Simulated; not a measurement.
Records of electronic-structure calculations.

## The perfect V wire along [100], 25 atoms a period

The cell holds 25 atoms: 25 V. Its edges and angles: a = 18.760 Å, b = 18.760 Å, c = 2.945 Å, α = 90.0°, β = 90.0°, γ = 90.0°. Vacuum lies along a and b. The structure's axis is c.

- method: DFT PBE, plane waves, PAW; relaxation of a wire's period; PAW set soft_1 (and 1 further level or step)
- program: unnamed code
- settings of one run: cutoff 420 eV, 1×1×27 k-mesh, Fermi-Dirac occupations, smearing width 0.05 eV, PAW set soft 1
- cost: 2 runs, 13 min in all on 4 threads of Intel Xeon Platinum 8375C at 2.90GHz (Ice Lake), shared host (the runs of this entry)
- notes: This run has no spin polarisation, although V can carry a moment. Values taken over the cell’s volume include its vacuum.
- cell length, PBE: 2.945 Å
- ballistic conductance by band crossings, a lower bound, PBE: 24 G₀

Under PBE the cell's length is 2.94 Å, and the bands cross the Fermi level 24 times between Γ and Z, which gives a perfect wire at least 24 G₀ (opposite crossings within one step of the path cancel in such a count). No spin was allowed, though thin wires with open d shells can turn magnetic.

[Hosts, paths, dates, database ids (printed as entryN), source tags and the programs' standing remarks are cut or masked in the printed files.]
